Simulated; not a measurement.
# Slab bands of Au(111)-(√3×√3)R30°-Ge surface alloy

Aim: the slab bands of Au(111)-(√3×√3)R30°-Ge surface alloy, with their weight on the outer layers.

Program: an electronic-structure code. Level of theory: plane-wave DFT, LDA, built-in PAW, in the first sound run; inputs show where later runs differ. Results are calculated unless marked as measured.

**1. The structure**

The cell holds 15 atoms: 14 Au and 1 Ge. Cell: a = 4.997 Å, b = 4.997 Å, c = 28.022 Å, α = 90.0°, β = 90.0°, γ = 60.0°. Vacuum lies along c.

**2. Relaxing the slab**

The structure is relaxed first, because levels and dipoles at a surface follow the positions of the outer atoms.

input.yaml

```yaml
crystal:
  lattice:
    - [4.9969590753, 0.0, 0.0]
    - [2.4984795376, 4.3274935009, 0.0]
    - [0.0, 0.0, 28.0223563932]
  atoms:
    - { symbol: Au, position: [0.0, 0.33333333, 0.3211721339] }
    - { symbol: Au, position: [0.33333333, 0.66666667, 0.3211721339] }
    - { symbol: Au, position: [0.66666667, 0.0, 0.3211721339] }
    - { symbol: Au, position: [0.0, 0.0, 0.4052331981] }
    - { symbol: Au, position: [0.33333333, 0.33333333, 0.4052331981] }
    - { symbol: Au, position: [0.66666667, 0.66666667, 0.4052331981] }
    - { symbol: Au, position: [0.0, 0.66666667, 0.4892942622] }
    - { symbol: Au, position: [0.33333333, 0.0, 0.4892942622] }
    - { symbol: Au, position: [0.66666667, 0.33333333, 0.4892942622] }
    - { symbol: Au, position: [0.0, 0.33333333, 0.5733553263] }
    - { symbol: Au, position: [0.33333333, 0.66666667, 0.5733553263] }
    - { symbol: Au, position: [0.66666667, 0.0, 0.5733553263] }
    - { symbol: Au, position: [0.0, 0.0, 0.6574163905] }
    - { symbol: Au, position: [0.33333333, 0.33333333, 0.6574163905] }
    - { symbol: Ge, position: [0.66666667, 0.66666667, 0.6788278661] }
kpoints:
  mp_grid: { grid: [12, 12, 1] }
hamiltonian:
  xc: lda
scf:
  occupations: { method: fermi_dirac, width: 0.1 }
  convergence: { dr2_threshold: 1.0e-08 }
efield:
  axis: 3
  dipole_correction: true
  ramp_position: 0.97
  ramp_width: 0.06
relax:
  f_tol: 0.01
  max_steps: 60
  constraints: [{ sites: [0, 1, 2, 3, 4, 5] }]
output:
  write_potential: true
  write_density: true
  volumetric_format: npy
```

On the command line:

```console
dft run input.yaml --threads 4 --pin off --max-ram 12288MiB --backend cpu --events-out ev --progress --plain --runs-dir out
```

Numbers of over 12 decimals in the logs are rounded to 6 here.

Log:

```text
Engine: dft, aarch64-unknown-linux-gnu
Pseudopotentials: kind: paw
Pseudopotential: Au, paw, valence charge 19, recommended cutoff 420 eV (normal), Au.paw
Pseudopotential: Ge, paw, valence charge 14, recommended cutoff 420 eV (normal), Ge.paw
Functional definition: SPW92
  exchange = slater_x
  correlation = pw_c
Crystal: 15 atoms, lattice volume = 605.964 Å³
Basis set: ecut = 420 eV, 11883 PW (Γ)
Bands: 168, of which v1, the nominal top of the filled ones, is band 140 counted from 1 (139 counted from 0)
Symmetry: 6 space group operations
Space group: P31m (ITA 157), of the structure as read, at distance tolerance 8.5e-5 Å
k-points: 19 of 144 (time reversal used)
Non-local potential: Au, projectors of the file, l = 0: 3, l = 1: 2, l = 2: 2, l = 3: 1
Non-local potential: Ge, projectors of the file, l = 0: 2, l = 1: 2, l = 2: 3, l = 3: 1
PAW form: soft (Blöchl's): semilocal exchange-correlation on the pseudo side does not see the compensation charge
PAW frozen core: Au, regenerated for the run's functional, and the local potential with it (the file was generated under x = pbe(κ = 0.804, μ = 0.219515), c = pbe(β = 0.066725))
PAW frozen core: Ge, regenerated for the run's functional, and the local potential with it (the file was generated under x = pbe(κ = 0.804, μ = 0.219515), c = pbe(β = 0.066725))
PAW one-centre angular grid: Au, 590 points (default); XC on 64 Gauss nodes
PAW one-centre angular grid: Ge, 590 points (default); XC on 64 Gauss nodes
Initial density: superposition of atomic densities (neutral atoms: chi_scale 0, normalization atom), corrected by the library's trained network
Initial wavefunctions: pseudopotential atomic-orbital guess
Functional: x = slater, c = lda
SCF iter   1: F=—  HF=-184321.891114 eV  |F-HF|=—  |Δ(HF+E_count)|=         —  Δρ=7.06e-3  dr2=3.41e0  ethr=1.77e-3  p=0.085 e·Å  D=2.53e-2 V/Å  ΔV_dip=-0.71 eV  dr2_dipole=4.85e-1  V_vac-E_F(+/−)=4.41/5.12 eV  ⟨swp⟩=7.0  Hψ=12770  notcnv=0  defer=210
efield: sawtooth ramp at fractional position 0.9700 (set: `efield.ramp_position`, or a place that a band, a saddle search or an elastic batch's reference lends), width 0.0600; the density the first Hamiltonian is built on has a dipole p = 0.085 e·Å; the dipole correction subtracts the counter field D = 2.53e-2 V/Å, which shifts the + side's vacuum level by -0.71 eV against the − side's; the planar-averaged density in the ramp window peaks in size at 1.6e-5 e/Å³
preconditioner: auto → LDOS  [metal: Δε(μ)=0.066 eV  Ē_g=10.009 eV  σ=0.100 eV  W_gap=0.16  n_scr=122 (ndim 8)  ℏωp=19.6 eV  f_vac=0.534  D(μ)=4.56/eV (n_scr^D=10)  β→1.0]
SCF iter   2: F=—  HF=-184321.753333 eV  |F-HF|=—  |Δ(HF+E_count)|=   1.38e-1  Δρ=3.69e-3  dr2=2.83e-1  ethr=1.22e-3  p=0.088 e·Å  D=2.62e-2 V/Å  ΔV_dip=-0.74 eV  dr2_dipole=2.73e-2  V_vac-E_F(+/−)=4.94/5.67 eV  ⟨swp⟩=2.1  Hψ=3883  notcnv=0  defer=299
SCF iter   3: F=—  HF=-184321.728291 eV  |F-HF|=—  |Δ(HF+E_count)|=   2.50e-2  Δρ=6.41e-4  dr2=7.29e-3  ethr=1.01e-4  p=0.084 e·Å  D=2.50e-2 V/Å  ΔV_dip=-0.70 eV  dr2_dipole=2.81e-4  V_vac-E_F(+/−)=4.81/5.51 eV  ⟨swp⟩=2.0  Hψ=4005  notcnv=0  defer=299
SCF iter   4: F=—  HF=-184321.729896 eV  |F-HF|=—  |Δ(HF+E_count)|=   1.61e-3  Δρ=4.23e-4  dr2=1.80e-3  ethr=2.60e-6  p=0.088 e·Å  D=2.63e-2 V/Å  ΔV_dip=-0.74 eV  dr2_dipole=6.43e-5  V_vac-E_F(+/−)=4.83/5.57 eV  ⟨swp⟩=2.5  Hψ=5857  notcnv=0  defer=293
SCF iter   5: F=—  HF=-184321.729465 eV  |F-HF|=—  |Δ(HF+E_count)|=   4.32e-4  Δρ=6.65e-5  dr2=5.97e-5  ethr=6.43e-7  p=0.087 e·Å  D=2.60e-2 V/Å  ΔV_dip=-0.73 eV  dr2_dipole=2.86e-7  V_vac-E_F(+/−)=4.83/5.56 eV  ⟨swp⟩=3.5  Hψ=6242  notcnv=0  defer=293
SCF iter   6: F=—  HF=-184321.729466 eV  |F-HF|=—  |Δ(HF+E_count)|=   1.73e-6  Δρ=3.12e-5  dr2=6.09e-6  ethr=2.13e-8  p=0.088 e·Å  D=2.62e-2 V/Å  ΔV_dip=-0.73 eV  dr2_dipole=4.16e-8  V_vac-E_F(+/−)=4.83/5.57 eV  ⟨swp⟩=2.2  Hψ=5587  notcnv=0  defer=293
SCF iter   7: F=—  HF=-184321.729692 eV  |F-HF|=—  |Δ(HF+E_count)|=   2.25e-4  Δρ=8.53e-6  dr2=4.89e-7  ethr=2.18e-9  p=0.088 e·Å  D=2.62e-2 V/Å  ΔV_dip=-0.73 eV  dr2_dipole=7.04e-9  V_vac-E_F(+/−)=4.83/5.57 eV  ⟨swp⟩=2.4  Hψ=5725  notcnv=0  defer=292
SCF iter   8: F=—  HF=-184321.729692 eV  |F-HF|=—  |Δ(HF+E_count)|=   2.06e-7  Δρ=3.12e-6  dr2=8.10e-8  ethr=1.75e-10  p=0.088 e·Å  D=2.62e-2 V/Å  ΔV_dip=-0.74 eV  dr2_dipole=1.66e-9  V_vac-E_F(+/−)=4.83/5.57 eV  ⟨swp⟩=3.0  Hψ=5461  notcnv=0  defer=292
SCF iter   9: F=-184321.729692 eV  HF=-184321.729692 eV  |F-HF|=1.19e-9  |Δ(HF+E_count)|=   1.52e-8  Δρ=9.75e-7  dr2=8.65e-9  ethr=3.57e-12  p=0.088 e·Å  D=2.62e-2 V/Å  ΔV_dip=-0.74 eV  dr2_dipole=1.07e-10  V_vac-E_F(+/−)=4.83/5.57 eV  ⟨swp⟩=8.6  Hψ=23355  notcnv=0
SCF 1 converged in 9 iterations: F = -184321.729692 eV  dr2 = 8.65e-9
  greatest PAW one-centre occupation: 1.003 electrons in one spin orbital (limit 2), on the Au atom at site 8 (counted from 0), in its partial waves of l = 0
relax step   1: F+E_penalty+E_count = -184321.72969194 eV  Δ(F+E_penalty+E_count) = +0.000e0 eV  max|allowed force component| = 9.334e-1 eV/Å  Δτ_max = 0.0000 Å  (9 SCF iters, accepted)
Initial density: handed on by an earlier stage of this run
Initial wavefunctions: those handed on with the density
iter 1 solved again at ethr=7.41e-6 eV; its pass at ethr=3.10e-3 eV (dr2=2.08e-2 eV) is discarded
SCF iter   1: F=—  HF=-184321.906601 eV  |F-HF|=—  |Δ(HF+E_count)|=         —  Δρ=1.63e-3  dr2=1.36e-2  ethr=7.41e-6  p=0.088 e·Å  D=2.62e-2 V/Å  ΔV_dip=-0.74 eV  dr2_dipole=1.35e-4  V_vac-E_F(+/−)=4.83/5.57 eV  ⟨swp⟩=3.0  Hψ=12119  notcnv=0  defer=291
efield: sawtooth ramp at fractional position 0.9700 (set: `efield.ramp_position`, or a place that a band, a saddle search or an elastic batch's reference lends), width 0.0600; the density the first Hamiltonian is built on has a dipole p = 0.088 e·Å; the dipole correction subtracts the counter field D = 2.62e-2 V/Å, which shifts the + side's vacuum level by -0.74 eV against the − side's; the planar-averaged density in the ramp window peaks in size at 2.1e-6 e/Å³
preconditioner: auto → LDOS  [metal: Δε(μ)=0.088 eV  Ē_g=10.242 eV  σ=0.100 eV  W_gap=0.22  n_scr=122 (ndim 8)  ℏωp=19.6 eV  f_vac=0.538  D(μ)=5.01/eV (n_scr^D=10)  β→1.0]
SCF iter   2: F=—  HF=-184321.905740 eV  |F-HF|=—  |Δ(HF+E_count)|=   8.60e-4  Δρ=6.74e-4  dr2=3.94e-3  ethr=4.87e-6  p=0.077 e·Å  D=2.29e-2 V/Å  ΔV_dip=-0.64 eV  dr2_dipole=3.88e-5  V_vac-E_F(+/−)=4.93/5.57 eV  ⟨swp⟩=2.9  Hψ=4724  notcnv=0  defer=291
[...]
relax step   4: F+E_penalty+E_count = -184322.10667000 eV  Δ(F+E_penalty+E_count) = -7.816e-2 eV  max|allowed force component| = 2.216e-1 eV/Å  Δτ_max = 0.1949 Å  (9 SCF iters, accepted)
[...]
relax step   5: F+E_penalty+E_count = -184322.13344786 eV  Δ(F+E_penalty+E_count) = -2.678e-2 eV  max|allowed force component| = 4.658e-2 eV/Å  Δτ_max = 0.1336 Å  (9 SCF iters, accepted)
SCF iter   1: F=—  HF=-184322.134180 eV  |F-HF|=—  |Δ(HF+E_count)|=         —  Δρ=4.25e-4  dr2=1.22e-3  ethr=4.91e-6  p=0.040 e·Å  D=1.20e-2 V/Å  ΔV_dip=-0.33 eV  dr2_dipole=9.22e-7  V_vac-E_F(+/−)=5.22/5.56 eV  ⟨swp⟩=3.2  Hψ=6950  notcnv=0  defer=289
efield: sawtooth ramp at fractional position 0.9700 (set: `efield.ramp_position`, or a place that a band, a saddle search or an elastic batch's reference lends), width 0.0600; the density the first Hamiltonian is built on has a dipole p = 0.040 e·Å; the dipole correction subtracts the counter field D = 1.20e-2 V/Å, which shifts the + side's vacuum level by -0.33 eV against the − side's; the planar-averaged density in the ramp window peaks in size at 5.5e-6 e/Å³
preconditioner: auto → LDOS  [metal: Δε(μ)=0.057 eV  Ē_g=10.417 eV  σ=0.100 eV  W_gap=0.14  n_scr=122 (ndim 8)  ℏωp=19.6 eV  f_vac=0.546  D(μ)=4.83/eV (n_scr^D=10)  β→1.0]
SCF iter   2: F=—  HF=-184322.134107 eV  |F-HF|=—  |Δ(HF+E_count)|=   7.36e-5  Δρ=2.65e-4  dr2=1.11e-3  ethr=4.37e-7  p=0.039 e·Å  D=1.16e-2 V/Å  ΔV_dip=-0.32 eV  dr2_dipole=1.01e-4  V_vac-E_F(+/−)=5.24/5.56 eV  ⟨swp⟩=2.4  Hψ=6440  notcnv=0  defer=289
SCF iter   3: F=—  HF=-184322.133875 eV  |F-HF|=—  |Δ(HF+E_count)|=   2.31e-4  Δρ=6.99e-5  dr2=4.41e-5  ethr=3.95e-7  p=0.040 e·Å  D=1.18e-2 V/Å  ΔV_dip=-0.33 eV  dr2_dipole=9.99e-7  V_vac-E_F(+/−)=5.23/5.56 eV  ⟨swp⟩=2.0  Hψ=4738  notcnv=0  defer=289
SCF iter   4: F=—  HF=-184322.133856 eV  |F-HF|=—  |Δ(HF+E_count)|=   1.94e-5  Δρ=2.39e-5  dr2=6.74e-6  ethr=1.58e-8  p=0.039 e·Å  D=1.17e-2 V/Å  ΔV_dip=-0.33 eV  dr2_dipole=1.70e-7  V_vac-E_F(+/−)=5.23/5.56 eV  ⟨swp⟩=3.0  Hψ=6333  notcnv=0  defer=289
SCF iter   5: F=—  HF=-184322.134051 eV  |F-HF|=—  |Δ(HF+E_count)|=   1.95e-4  Δρ=6.47e-6  dr2=3.77e-7  ethr=2.41e-9  p=0.039 e·Å  D=1.17e-2 V/Å  ΔV_dip=-0.33 eV  dr2_dipole=5.88e-9  V_vac-E_F(+/−)=5.23/5.56 eV  ⟨swp⟩=2.1  Hψ=4470  notcnv=0  defer=289
SCF iter   6: F=—  HF=-184322.134051 eV  |F-HF|=—  |Δ(HF+E_count)|=   6.37e-8  Δρ=1.68e-6  dr2=4.02e-8  ethr=1.35e-10  p=0.039 e·Å  D=1.17e-2 V/Å  ΔV_dip=-0.33 eV  dr2_dipole=3.04e-9  V_vac-E_F(+/−)=5.23/5.56 eV  ⟨swp⟩=2.7  Hψ=5487  notcnv=0  defer=289
SCF iter   7: F=-184322.134051 eV  HF=-184322.134051 eV  |F-HF|=2.53e-9  |Δ(HF+E_count)|=   8.03e-9  Δρ=5.53e-7  dr2=3.94e-9  ethr=3.57e-12  p=0.039 e·Å  D=1.17e-2 V/Å  ΔV_dip=-0.33 eV  dr2_dipole=3.12e-10  V_vac-E_F(+/−)=5.23/5.56 eV  ⟨swp⟩=10.6  Hψ=22778  notcnv=0
SCF 6 converged in 7 iterations: F = -184322.134051 eV  dr2 = 3.94e-9
relax step   6: F+E_penalty+E_count = -184322.13405084 eV  Δ(F+E_penalty+E_count) = -6.030e-4 eV  max|allowed force component| = 1.959e-3 eV/Å  Δτ_max = 0.0236 Å  (7 SCF iters, accepted)
NSCF: frozen V_eff on 19 k-points
the band table was solved once a step of the walk had ended and its energy, with any forces and stress, was formed, with the checks that follow a solve (14987 applications of the Hamiltonian). They found nothing against the state; the energy, forces and stress were not computed again (output.eigenvalues in the input reference)
WARN: The output density's exchange-correlation potential varies sharply where the density is thin. Do not read a vacuum level from v_tot or v_xc, or from such a field of the output density. On a cell that repeats whose density bears no net charge and no dipole along the vacuum's axis use v_es (v_loc + v_h of the components); under efield.dipole_correction with no amplitude use v_es + v_field, which holds any externa [...]
SCF converged after 7 iterations
Free energy (F): -184322.134051 eV
Harris-Foulkes:  -184322.134051 eV  (|F-HF|=2.53e-9)
Internal energy: -184321.976061 eV  (E = F + TS)
E sigma→0 (E₀):  -184322.055056 eV
Entropy (-TS):   -0.157990 eV (-10.533 meV/atom)
Fermi energy:    5.203484 eV
Dipole field:    D = 0.011706 V/Å  (p = 0.039200 e·Å, saw-weighted, corrected)
Work function:   Φ+ = 5.2326 eV   Φ− = 5.5606 eV
Levels:          The Fermi level and band energies are counted from a zero that moves with the ramp; work functions are not
--- Per-component energies (eV) ---
  E_band       = -7178.389999
  E_kinetic    = 8578.855595
  E_local      = -568886.244527  (includes V_loc(G=0)·N_el)
  E_nonlocal   = 1557.346353
  E_hartree    = 280465.871040
  E_xc         = -3244.677142
  E_vxc        = -3909.356960  (∫ρ·V_xc dr)
  E_paw        = -133867.068895  (= ΣΔE_a)
  E_vpaw       = -5452.210157  (= ΣTr[D̂ρ^β])
  E_aug_tail   = 0.019166  (compensation charges beyond the density's cutoff)
  E_efield     = 0.000229  (sawtooth field / dipole correction)
  E_vefield    = 1.432352  (∫n·V_field dr)
  E_ewald      = 231064.695746
  E_core_change = 9.226374  (= ΣΔE_core)
  E_smearing   = -0.157990  (= −TS)
  E_closure    = -0.000000  (closes the sum)
  Σ components = -184322.134051   (vs F -184322.134051, Δ=0.00e0)
--- Forces (eV/Å), atoms counted from 1 ---
  atom   1  Au    -0.00591145     0.01023893     0.13124339
  atom   2  Au     0.01182290     0.00000000     0.13124339
  atom   3  Au    -0.00591145    -0.01023893     0.13124339
  atom   4  Au     0.00000000     0.00000000    -0.15134846
  atom   5  Au     0.00000000     0.00000000    -0.15134846
  atom   6  Au     0.00000000     0.00000000    -0.09315181
  atom   7  Au     0.00061068     0.00000000    -0.00105010
  atom   8  Au    -0.00030534     0.00052886    -0.00105010
  atom   9  Au    -0.00030534    -0.00052886    -0.00105010
  atom  10  Au    -0.00015832     0.00027422     0.00176485
  atom  11  Au     0.00031664     0.00000000     0.00176485
  atom  12  Au    -0.00015832    -0.00027422     0.00176485
  atom  13  Au     0.00000000     0.00000000     0.00083330
  atom  14  Au     0.00000000    -0.00000000     0.00083330
  atom  15  Ge     0.00000000     0.00000000    -0.00195871
  max |Σ_I F_I| component: 2.66e-4 eV/Å
--- Band table (eV; the first three rows and the last of 19) ---
  k-point 0: bands = [... 136 lower, 4.2025, 4.8475, 6.9192, 6.9192, 7.5963, 7.5963, 7.8135, 7.9769, ... 24 higher]
  k-point 1: bands = [... 136 lower, 4.2566, 5.0862, 6.3922, 6.5594, 7.1168, 7.3019, 7.6297, 7.8955, ... 24 higher]
  k-point 2: bands = [... 136 lower, 4.3721, 5.6051, 5.6471, 5.9747, 6.0855, 6.9446, 7.1009, 7.2215, ... 24 higher]
  k-point 18: bands = [... 136 lower, 3.3124, 3.3768, 3.4508, 3.4508, 4.5801, 5.0840, 5.0840, 6.4333, ... 24 higher]
--- Relaxed structure (6 steps of the walk, 6 accepted, 0 SCFs on fresh bases) ---
  F+E_penalty+E_count = -184322.13405084 eV   max|allowed force component| = 1.959e-3 eV/Å
  atoms:
    - { symbol: Au, position: [1.6666666935449825e-9, 0.333333, 0.3211721339] }
    - { symbol: Au, position: [0.333333, 0.666667, 0.3211721339] }
    - { symbol: Au, position: [0.666667, 1.666666673807684e-9, 0.3211721339] }
    - { symbol: Au, position: [0.0, 0.0, 0.405233] }
    - { symbol: Au, position: [0.333333, 0.333333, 0.405233] }
    - { symbol: Au, position: [0.666667, 0.666667, 0.405233] }
    - { symbol: Au, position: [0.00151947, 0.666667, 0.487382] }
    - { symbol: Au, position: [0.331814, 0.00151947, 0.487382] }
    - { symbol: Au, position: [0.666667, 0.331814, 0.487382] }
    - { symbol: Au, position: [-0.00295704, 0.336290, 0.570032] }
    - { symbol: Au, position: [0.336290, 0.666667, 0.570032] }
    - { symbol: Au, position: [0.666667, -0.00295704, 0.570032] }
    - { symbol: Au, position: [-4.970060392165066e-19, 9.940120784230675e-19, 0.653268] }
    - { symbol: Au, position: [0.333333, 0.333333, 0.653268] }
    - { symbol: Ge, position: [0.666667, 0.666667, 0.652346] }
```

Run time: 5.9 min. Hardware: 4 threads of Arm Neoverse V1, shared host; peak memory 2.7 GiB.

The steps of the relaxation:

| step | energy less that of the first step (eV) | largest force component (eV/Å) |
| --- | --- | --- |
| 1 | 0.0000 | 0.9334 |
| 2 | -0.1747 | 0.7465 |
| 3 | -0.2988 | 0.5150 |
| 4 | -0.3770 | 0.2216 |
| 5 | -0.4038 | 0.0466 |
| 6 | -0.4044 | 0.0020 |

Forces are held to the 6 operations that the run works with; a distortion that breaks them can't arise in this run.

The atoms that moved most (Å):

| atom | dx | dy | dz | length |
| --- | --- | --- | --- | --- |
| Ge15 | 0.000 | 0.000 | -0.742 | 0.742 |
| Au14 | 0.000 | 0.000 | -0.116 | 0.116 |
| Au13 | 0.000 | 0.000 | -0.116 | 0.116 |
| Au10 | -0.007 | 0.013 | -0.093 | 0.094 |
| Au11 | 0.015 | 0.000 | -0.093 | 0.094 |
| Au12 | -0.007 | -0.013 | -0.093 | 0.094 |
| Au7 | 0.008 | 0.000 | -0.054 | 0.054 |
| Au8 | -0.004 | 0.007 | -0.054 | 0.054 |

Numbers from this step:

```yaml
energy_at_zero_smearing: -184322.0551 eV
work_function_upper_face: 5.233 eV
work_function_lower_face: 5.561 eV
dipole_along_the_normal: 0.03920 e·Å
step_between_the_vacuum_levels: -0.3280 eV
```

The relaxation took 6 steps and lowered the energy by 0.40 eV; the largest force on the free atoms ends at 0.0020 eV/Å.

The work function of the upper face is 5.23 eV.

(Part 1 of 3 ends here.)

[Logs are printed without paths, hosts, clocks, repeated set-up lines and the standing remarks that a program may print on its own settings, such as how far it seeks lower states.]

[Hosts, paths, dates, database ids (printed as entryN), source tags and the programs' standing remarks are cut or masked in the printed files.]

[Maps of the electrostatic potential energy from the program leave out the sawtooth potential of an applied field or a dipole correction, so their vacuum need not be flat; planar profiles and work functions include it.]
